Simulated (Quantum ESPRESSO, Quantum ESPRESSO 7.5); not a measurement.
# 1T-CdCl2, 1 layer: k-mesh convergence

Which setting serves for 1T-CdCl2, 1 layer? The runs below step through one kind of setting.

Main program and level: Quantum ESPRESSO 7.5; plane-wave DFT, PBE, GBRV ultrasoft pseudopotentials.

## 1. The structure

The cell holds 3 atoms: 2 Cl and 1 Cd. Its edges and angles: a = 3.910 Å, b = 3.910 Å, c = 18.789 Å, α = 90.0°, β = 90.0°, γ = 120.0°. It derives from CdCl2. Vacuum lies along c.

## 2. Ground state: 19×19×1 points

The first run is the reference of the series.

c0.in reads:

```
&control
  prefix = 'c0'
  outdir = './out'
  pseudo_dir = './pseudo'
  calculation = 'scf'
  tprnfor = .true.
/
&system
  ibrav = 0
  nat = 3
  ntyp = 2
  ecutwfc = 40
  ecutrho = 200
  occupations = 'smearing'
  smearing = 'fd'
  degauss = 0.004
  assume_isolated = 'esm'
  esm_bc = 'bc1'
/
&electrons
  conv_thr = 1e-07
  mixing_beta = 0.4
  electron_maxstep = 120
  mixing_mode = 'local-TF'
/
ATOMIC_SPECIES
  Cl  35.4500  cl_pbe_v1.4.uspp.F.UPF
  Cd  112.4140  cd_pbe_v1.uspp.F.UPF
CELL_PARAMETERS angstrom
  3.91000000000000 0.00000000000000 0.00000000000000
  -1.95500000000000 3.38615932879715 0.00000000000000
  0.00000000000000 0.00000000000000 18.78885438199983
ATOMIC_POSITIONS crystal
  Cl  0.666666666667 0.333333333333 -0.047604136624
  Cd  0.000000000000 0.000000000000 0.000000000000
  Cl  0.333333333333 0.666666666667 0.047604136624
K_POINTS automatic
  19 19 1 0 0 0
```

On the command line:

```bash
$ OMP_NUM_THREADS=1 mpirun -n 4 pw.x -nk 4 -in c0.in > c0.out
```

What it wrote:

```text
Program PWSCF v.7.5 starts
[citation notice left out]

     Parallel version (MPI & OpenMP), running on       4 processor cores
     Number of MPI processes:                 4
     Threads/MPI process:                     1

     MPI processes distributed on     1 nodes
[...]
Current dimensions of program PWSCF are:
     Max number of different atomic species (ntypx) = 10
     Max number of k-points (npk) =  40000
     Max angular momentum in pseudopotentials (lmaxx) =  4
     Message from routine setup:
     using ibrav=0 with symmetry is DISCOURAGED, use correct ibrav instead

     K-points division:     npool     =       4
     Subspace diagonalization in iterative solution of the eigenvalue problem:
     a serial algorithm will be used

     G-vector sticks info
     --------------------
     sticks:   dense  smooth     PW     G-vecs:    dense   smooth      PW
     Sum         745     595    169                80187    57353    9065

     Using Slab Decomposition

     bravais-lattice index     =            0
     lattice parameter (alat)  =       7.3888  a.u.
     unit-cell volume          =    1678.7308 (a.u.)^3
     number of atoms/cell      =            3
     number of atomic types    =            2
     number of electrons       =        26.00
     number of Kohn-Sham states=           17
     kinetic-energy cutoff     =      40.0000  Ry
     charge density cutoff     =     200.0000  Ry
     scf convergence threshold =      1.0E-07
     mixing beta               =       0.4000
     number of iterations used =            8  local-TF  mixing
     Exchange-correlation= SLA  PW   PBE  PBE
                           (   1   4   3   4   0   0   0)

     Effective Screening Medium Method
     =================================
     Boundary Conditions: Vacuum-Slab-Vacuum
     total charge in unit cell        =   0.0000
     grid points for fit at edges     =        4

     celldm(1)=   7.388829  celldm(2)=   0.000000  celldm(3)=   0.000000
     celldm(4)=   0.000000  celldm(5)=   0.000000  celldm(6)=   0.000000

     crystal axes: (cart. coord. in units of alat)
               a(1) = (   1.000000   0.000000   0.000000 )
               a(2) = (  -0.500000   0.866025   0.000000 )
               a(3) = (   0.000000   0.000000   4.805334 )

     reciprocal axes: (cart. coord. in units 2 pi/alat)
               b(1) = (  1.000000  0.577350 -0.000000 )
               b(2) = (  0.000000  1.154701  0.000000 )
               b(3) = (  0.000000 -0.000000  0.208102 )

     PseudoPot. # 1 for Cl read from file:
     ./pseudo/cl_pbe_v1.4.uspp.F.UPF
     Pseudo is Ultrasoft + core correction, Zval =  7.0
     Generated by new atomic code, or converted to UPF format
     Using radial grid of  909 points,  6 beta functions with:
                l(1) =   0
                l(2) =   0
                l(3) =   1
                l(4) =   1
                l(5) =   2
                l(6) =   2
     Q(r) pseudized with  8 coefficients,  rinner =    1.300   1.300   1.300
                                                       1.300   1.300

     PseudoPot. # 2 for Cd read from file:
     ./pseudo/cd_pbe_v1.uspp.F.UPF
     Pseudo is Ultrasoft + core correction, Zval = 12.0
     Generated by new atomic code, or converted to UPF format
     Using radial grid of  889 points,  6 beta functions with:
                l(1) =   0
                l(2) =   0
                l(3) =   1
                l(4) =   1
                l(5) =   2
                l(6) =   2
     Q(r) pseudized with  6 coefficients,  rinner =    1.000   1.000   1.000
                                                       1.000   1.000

     atomic species   valence    mass     pseudopotential
     Cl                7.00    35.45000     Cl( 1.00)
     Cd               12.00   112.41400     Cd( 1.00)

     12 Sym. Ops., with inversion, found

   Cartesian axes

     site n.     atom                  positions (alat units)
         1        Cl     tau(   1) = (   0.5000000   0.2886751  -0.2287538  )
         2        Cd     tau(   2) = (   0.0000000   0.0000000   0.0000000  )
         3        Cl     tau(   3) = (  -0.0000000   0.5773503   0.2287538  )

     number of k points=    40  Fermi-Dirac smearing, width (Ry)=  0.0040
                       cart. coord. in units 2pi/alat
        k(    1) = (   0.0000000   0.0000000   0.0000000), wk =   0.0055402
        k(    2) = (   0.0000000   0.0607737   0.0000000), wk =   0.0332410
        k(    3) = (   0.0000000   0.1215474   0.0000000), wk =   0.0332410
        k(    4) = (   0.0000000   0.1823211   0.0000000), wk =   0.0332410
        k(    5) = (   0.0000000   0.2430949   0.0000000), wk =   0.0332410
        k(    6) = (   0.0000000   0.3038686   0.0000000), wk =   0.0332410
        k(    7) = (   0.0000000   0.3646423   0.0000000), wk =   0.0332410
        k(    8) = (   0.0000000   0.4254160   0.0000000), wk =   0.0332410
        k(    9) = (   0.0000000   0.4861897   0.0000000), wk =   0.0332410
        k(   10) = (   0.0000000   0.5469634   0.0000000), wk =   0.0332410
[...]
k(   40) = (   0.3157895   0.5469634   0.0000000), wk =   0.0332410

     Dense  grid:    80187 G-vectors     FFT dimensions: (  36,  36, 160)

     Smooth grid:    57353 G-vectors     FFT dimensions: (  30,  30, 144)

     Estimated max dynamical RAM per process >     137.24 MB

     Estimated total dynamical RAM >     490.21 MB

     Check: negative core charge=   -0.000001

     Initial potential from superposition of free atoms

     starting charge      25.4999, renormalised to      26.0000

     negative rho (up, down):  5.090E-02 0.000E+00
     Starting wfcs are   17 randomized atomic wfcs

     total cpu time spent up to now is        1.4 secs

     per-process dynamical memory:    71.3 Mb

     Self-consistent Calculation

     iteration #  1     ecut=    40.00 Ry     beta= 0.40
     Davidson diagonalization with overlap
     ethr =  1.00E-02,  avg # of iterations =  7.2

     Threshold (ethr) on eigenvalues was too large:
     Diagonalizing with lowered threshold

     Davidson diagonalization with overlap
     c_bands:  2 eigenvalues not converged
     c_bands:  1 eigenvalues not converged
     c_bands:  1 eigenvalues not converged
     c_bands:  1 eigenvalues not converged
     c_bands:  1 eigenvalues not converged
     ethr =  2.46E-04,  avg # of iterations = 18.1

     negative rho (up, down):  5.146E-02 0.000E+00

     total cpu time spent up to now is        9.5 secs

     total energy              =    -181.39583708 Ry
[...]
c_bands:  2 eigenvalues not converged
     c_bands:  2 eigenvalues not converged
     c_bands:  1 eigenvalues not converged
     c_bands:  1 eigenvalues not converged
     c_bands:  1 eigenvalues not converged
     c_bands:  1 eigenvalues not converged
     c_bands:  1 eigenvalues not converged
     c_bands:  2 eigenvalues not converged
[...]
negative rho (up, down):  5.244E-02 0.000E+00

[...]
total energy              =    -181.39831300 Ry
     estimated scf accuracy    <       0.00024534 Ry

     iteration #  6     ecut=    40.00 Ry     beta= 0.40
[...]
c_bands:  2 eigenvalues not converged
     c_bands:  2 eigenvalues not converged
     c_bands:  2 eigenvalues not converged
     c_bands:  1 eigenvalues not converged
     c_bands:  3 eigenvalues not converged
     c_bands:  1 eigenvalues not converged
     c_bands:  1 eigenvalues not converged
     c_bands:  1 eigenvalues not converged
     c_bands:  1 eigenvalues not converged
[...]
negative rho (up, down):  5.291E-02 0.000E+00

[...]
total energy              =    -181.39857900 Ry
     estimated scf accuracy    <       0.00029424 Ry

     iteration #  7     ecut=    40.00 Ry     beta= 0.40
[...]
c_bands:  1 eigenvalues not converged
     c_bands:  1 eigenvalues not converged
     c_bands:  1 eigenvalues not converged
     c_bands:  1 eigenvalues not converged
     c_bands:  1 eigenvalues not converged
     c_bands:  1 eigenvalues not converged
[...]
negative rho (up, down):  5.310E-02 0.000E+00

[...]
total energy              =    -181.39860313 Ry
     estimated scf accuracy    <       0.00005137 Ry

     iteration #  8     ecut=    40.00 Ry     beta= 0.40
[...]
c_bands:  1 eigenvalues not converged
     c_bands:  1 eigenvalues not converged
[...]
negative rho (up, down):  5.248E-02 0.000E+00

[...]
total energy              =    -181.39864257 Ry
     estimated scf accuracy    <       0.00011096 Ry

     iteration #  9     ecut=    40.00 Ry     beta= 0.40
[...]
c_bands:  1 eigenvalues not converged
[...]
negative rho (up, down):  5.081E-02 0.000E+00

[...]
total energy              =    -181.39864215 Ry
     estimated scf accuracy    <       0.00004896 Ry

     iteration # 10     ecut=    40.00 Ry     beta= 0.40
[...]
c_bands:  1 eigenvalues not converged
     c_bands:  1 eigenvalues not converged
[...]
negative rho (up, down):  5.074E-02 0.000E+00

[...]
total energy              =    -181.39869048 Ry
     estimated scf accuracy    <       0.00010132 Ry

     iteration # 11     ecut=    40.00 Ry     beta= 0.40
[...]
c_bands:  1 eigenvalues not converged
[...]
negative rho (up, down):  4.997E-02 0.000E+00

[...]
total energy              =    -181.39873294 Ry
     estimated scf accuracy    <       0.00005545 Ry

     iteration # 12     ecut=    40.00 Ry     beta= 0.40
[...]
c_bands:  2 eigenvalues not converged
     c_bands:  2 eigenvalues not converged
     c_bands:  1 eigenvalues not converged
     c_bands:  1 eigenvalues not converged
     c_bands:  2 eigenvalues not converged
[...]
negative rho (up, down):  4.995E-02 0.000E+00

[...]
total energy              =    -181.39876351 Ry
     estimated scf accuracy    <       0.00000464 Ry

     iteration # 13     ecut=    40.00 Ry     beta= 0.40
[...]
negative rho (up, down):  4.998E-02 0.000E+00

[...]
total energy              =    -181.39877196 Ry
     estimated scf accuracy    <       0.00000486 Ry

     iteration # 14     ecut=    40.00 Ry     beta= 0.40
[...]
negative rho (up, down):  4.997E-02 0.000E+00

[...]
total energy              =    -181.39877509 Ry
     estimated scf accuracy    <       0.00000459 Ry

     iteration # 15     ecut=    40.00 Ry     beta= 0.40
[...]
negative rho (up, down):  4.993E-02 0.000E+00

[...]
total energy              =    -181.39877885 Ry
     estimated scf accuracy    <       0.00000087 Ry

     iteration # 16     ecut=    40.00 Ry     beta= 0.40
[...]
negative rho (up, down):  4.993E-02 0.000E+00

[...]
total energy              =    -181.39877962 Ry
     estimated scf accuracy    <       0.00000040 Ry

     iteration # 17     ecut=    40.00 Ry     beta= 0.40
[...]
negative rho (up, down):  4.993E-02 0.000E+00

[...]
total energy              =    -181.39878049 Ry
     estimated scf accuracy    <       0.00000024 Ry

     iteration # 18     ecut=    40.00 Ry     beta= 0.40
[...]
negative rho (up, down):  4.993E-02 0.000E+00

[...]
End of self-consistent calculation

          k = 0.0000 0.0000 0.0000 (  7205 PWs)   bands (ev):

   -22.4742 -20.2885 -14.8239 -14.8239 -13.8101 -13.6229 -13.6229  -9.3589
    -8.5841  -8.5841  -8.2499  -7.6190  -7.6190  -2.9129  -0.8240  -0.3788
     0.9344

          k = 0.0000 0.0608 0.0000 (  7211 PWs)   bands (ev):

   -22.4548 -20.3062 -14.8103 -14.7891 -13.8069 -13.6289 -13.6252  -9.4314
    -8.6892  -8.6749  -8.2589  -7.5616  -7.5574  -2.8133  -0.8079  -0.4965
    -0.3331

          k = 0.0000 0.1215 0.0000 (  7199 PWs)   bands (ev):

   -22.3973 -20.3572 -14.7706 -14.6884 -13.8005 -13.6434 -13.6309  -9.6632
    -8.9270  -8.8995  -8.2241  -7.4745  -7.4334  -2.5406  -0.7656  -0.4281
    -0.2012

          k = 0.0000 0.1823 0.0000 (  7215 PWs)   bands (ev):

   -22.3047 -20.4359 -14.7080 -14.5329 -13.8023 -13.6539 -13.6379 -10.0382
    -9.1919  -9.1730  -8.1478  -7.4493  -7.2896  -2.1687  -0.7287  -0.3579
    -0.0034

          k = 0.0000 0.2431 0.0000 (  7211 PWs)   bands (ev):

   -22.1818 -20.5350 -14.6281 -14.3441 -13.8257 -13.6420 -13.6408 -10.4701
    -9.5127  -9.4196  -8.0569  -7.4755  -7.1546  -1.7999  -0.7309  -0.2155
     0.2428

          k = 0.0000 0.3039 0.0000 (  7211 PWs)   bands (ev):

   -22.0353 -20.6473 -14.5397 -14.1716 -13.8460 -13.6384 -13.5984 -10.8764
    -9.8360  -9.6868  -7.9768  -7.5196  -7.0366  -1.5484  -0.6980   0.0427
     0.5658

[...]
the Fermi energy is    -5.3923 ev

!    total energy              =    -181.39878145 Ry
     estimated scf accuracy    <       0.00000006 Ry
     smearing contrib. (-TS)   =      -0.00000000 Ry
     internal energy E=F+TS    =    -181.39878145 Ry

     The total energy is F=E-TS. E is the sum of the following terms:
     one-electron contribution =     299.31499100 Ry
     hartree contribution      =    -143.05967343 Ry
     xc contribution           =     -58.68181751 Ry
     ewald contribution        =    -278.97228151 Ry

     convergence has been achieved in  18 iterations

     negative rho (up, down):  4.993E-02 0.000E+00

     Forces acting on atoms (cartesian axes, Ry/au):

     atom    1 type  1   force =     0.00000000    0.00000000   -0.15733287
     atom    2 type  2   force =     0.00000000    0.00000000    0.00000000
     atom    3 type  1   force =    -0.00000000   -0.00000000    0.15733287

     Total force =     0.222502     Total SCF correction =     0.000368

[...]
=------------------------------------------------------------------------------=
   JOB DONE.
=------------------------------------------------------------------------------=
```

The job ended after 75 s (4 MPI ranks of Arm Neoverse V1, shared host; peak memory 0.65 GiB; 5 min of CPU time).

Numbers from this step:

| Property | Result |
| --- | --- |
| free energy | -2468.0562 eV |
| Fermi energy | -5.392 eV |
| valence top, on the run's zero | -6.788 eV |
| conduction bottom, on the run's zero | -2.913 eV |
| gap by band count | 3.875 eV |
| vacuum line at the lower end of the cell, over the valence top | 6.788 eV |
| vacuum line at the upper end of the cell, over the valence top | 6.788 eV |

Electrostatic potential energy of an electron; zero at the highest filled level of the SCF mesh. Table of potential energy, planar mean by z:

| z (Å) | potential energy, planar mean (eV) |
| --- | --- |
| -9 | 6.79 |
| -8 | 6.79 |
| -7 | 6.79 |
| -6 | 6.79 |
| -5 | 6.79 |
| -4 | 6.79 |
| -3 | 6.75 |
| -2 | 5.78 |
| -1 | -9.13 |
| 0 | -7.11 |
| 1 | -9.13 |
| 2 | 5.78 |
| 3 | 6.75 |
| 4 | 6.79 |
| 5 | 6.79 |
| 6 | 6.79 |
| 7 | 6.79 |
| 8 | 6.79 |
| 9 | 6.79 |

The program's own clock; routines nest. Time by routine:

| routine | wall time (s) | calls |
| --- | --- | --- |
| PWSCF | 74.77 | 1 |
| electrons | 72.84 | 1 |
| c_bands | 54.71 | 19 |
| cegterg | 44.45 | 190 |
| h_psi | 33.52 | 1934 |
| fftw | 28.86 | 27874 |
| vloc_psi | 28.01 | 1934 |
| sum_band | 7.75 | 19 |
| mix_rho | 6.19 | 19 |
| ffts | 3.54 | 2129 |
| calbec | 3.3 | 2164 |
| add_vuspsi | 2.77 | 1934 |
| newd | 2.75 | 19 |
| s_psi | 2.65 | 1934 |

The vacuum levels are read from the outermost 0.7 Å of the cell on either side.

The run needed 18 iterations to bring the estimated error under 1e-07 Ry; the largest force on any atom, held or free, is 4.05 eV/Å, so this geometry is far from relaxed and its levels are not those of the real material.

Inside the slab this potential holds the local part of the pseudopotentials, which can be repulsive at the nuclei; only its value in the vacuum has a meaning of its own.

## 3. Self-consistent run: 14×14×1 points

c1.in is the input of step 2 with these lines changed:

```diff
@@ -1,3 +1,3 @@
 &control
-  prefix = 'c0'
+  prefix = 'c1'
   outdir = './out'
@@ -37,2 +37,2 @@
 K_POINTS automatic
-  19 19 1 0 0 0
+  14 14 1 0 0 0
```

On the command line:

```bash
$ OMP_NUM_THREADS=1 mpirun -n 4 pw.x -nk 4 -in c1.in > c1.out
```

What it wrote:

```text
[banner, memory and clock lines left out]
Program PWSCF v.7.5 starts
[...]
Message from routine setup:
[...]
number of electrons       =        26.00
     number of Kohn-Sham states=           17
     kinetic-energy cutoff     =      40.0000  Ry
     charge density cutoff     =     200.0000  Ry
[...]
number of k points=    24  Fermi-Dirac smearing, width (Ry)=  0.0040
[...]
Dense  grid:    80187 G-vectors     FFT dimensions: (  36,  36, 160)
[...]
negative rho (up, down):  5.090E-02 0.000E+00
     Starting wfcs are   17 randomized atomic wfcs
[...]
negative rho (up, down):  5.146E-02 0.000E+00
[...]
estimated scf accuracy    <       0.06183991 Ry
[...]
negative rho (up, down):  5.381E-02 0.000E+00
[...]
estimated scf accuracy    <       0.03629511 Ry
[...]
negative rho (up, down):  5.308E-02 0.000E+00
[...]
estimated scf accuracy    <       0.00451854 Ry
[...]
negative rho (up, down):  5.248E-02 0.000E+00
[...]
estimated scf accuracy    <       0.00175379 Ry
[...]
negative rho (up, down):  5.274E-02 0.000E+00
[...]
estimated scf accuracy    <       0.00031129 Ry
[...]
negative rho (up, down):  5.324E-02 0.000E+00
[...]
estimated scf accuracy    <       0.00026791 Ry
[...]
negative rho (up, down):  5.322E-02 0.000E+00
[...]
estimated scf accuracy    <       0.00005222 Ry
[...]
negative rho (up, down):  5.229E-02 0.000E+00
[...]
estimated scf accuracy    <       0.00007348 Ry
[...]
negative rho (up, down):  5.043E-02 0.000E+00
[...]
estimated scf accuracy    <       0.00004167 Ry
[...]
negative rho (up, down):  5.037E-02 0.000E+00
[...]
estimated scf accuracy    <       0.00008111 Ry
[...]
negative rho (up, down):  5.000E-02 0.000E+00
[...]
estimated scf accuracy    <       0.00002931 Ry
[...]
negative rho (up, down):  5.000E-02 0.000E+00
[...]
estimated scf accuracy    <       0.00001448 Ry
[...]
negative rho (up, down):  5.001E-02 0.000E+00
[...]
estimated scf accuracy    <       0.00000932 Ry
[...]
negative rho (up, down):  4.997E-02 0.000E+00
[...]
estimated scf accuracy    <       0.00000686 Ry
[...]
negative rho (up, down):  4.994E-02 0.000E+00
[...]
estimated scf accuracy    <       0.00000138 Ry
[...]
negative rho (up, down):  4.995E-02 0.000E+00
[...]
estimated scf accuracy    <       0.00000068 Ry
[...]
negative rho (up, down):  4.993E-02 0.000E+00
[...]
the Fermi energy is    -5.4023 ev
!    total energy              =    -181.39878151 Ry
     estimated scf accuracy    <          7.9E-09 Ry
     smearing contrib. (-TS)   =      -0.00000000 Ry
     internal energy E=F+TS    =    -181.39878151 Ry
[...]
one-electron contribution =     299.31489738 Ry
     hartree contribution      =    -143.05976165 Ry
     xc contribution           =     -58.68163572 Ry
     ewald contribution        =    -278.97228151 Ry
     convergence has been achieved in  17 iterations
     negative rho (up, down):  4.993E-02 0.000E+00
[...]
Total force =     0.222458     Total SCF correction =     0.000025
[...]
```

Run time: 48 s. Hardware: 4 MPI ranks; peak memory 0.44 GiB; 3.2 min of CPU time.

This step gave:

| Quantity | Value |
| --- | --- |
| Fermi energy | -5.402 eV |
| valence top, on the run's zero | -6.784 eV |
| gap by band count | 3.871 eV |
| vacuum line at the lower end of the cell, over the valence top | 6.784 eV |
| vacuum line at the upper end of the cell, over the valence top | 6.784 eV |

The program's own clock; routines nest. Time by routine:

| routine | wall time (s) | calls |
| --- | --- | --- |
| PWSCF | 47.67 | 1 |
| electrons | 46.08 | 1 |
| c_bands | 30.87 | 18 |
| cegterg | 25.83 | 108 |
| h_psi | 19.44 | 1204 |
| fftw | 16.68 | 16202 |
| vloc_psi | 16.21 | 1204 |
| mix_rho | 5.78 | 18 |
| sum_band | 5.48 | 18 |
| ffts | 3.3 | 2004 |
| newd | 2.61 | 18 |
| calbec | 1.91 | 1336 |
| add_vuspsi | 1.64 | 1204 |
| s_psi | 1.55 | 1204 |

Counted from each run's own zero (the valence top), the vacuum level differs from the first run's by -4 meV.

(Continued in part 2 of 2.)

[Logs are printed without paths, hosts, clocks, repeated set-up lines and the standing remarks that a program may print on its own settings, such as how far it seeks lower states.]

[Hosts, paths, dates, database ids (printed as entryN), source tags and the programs' standing remarks are cut or masked in the printed files.]

[Maps of the electrostatic potential energy from the unnamed code leave out the sawtooth potential of an applied field or a dipole correction, so their vacuum need not be flat; planar profiles and work functions include it.]
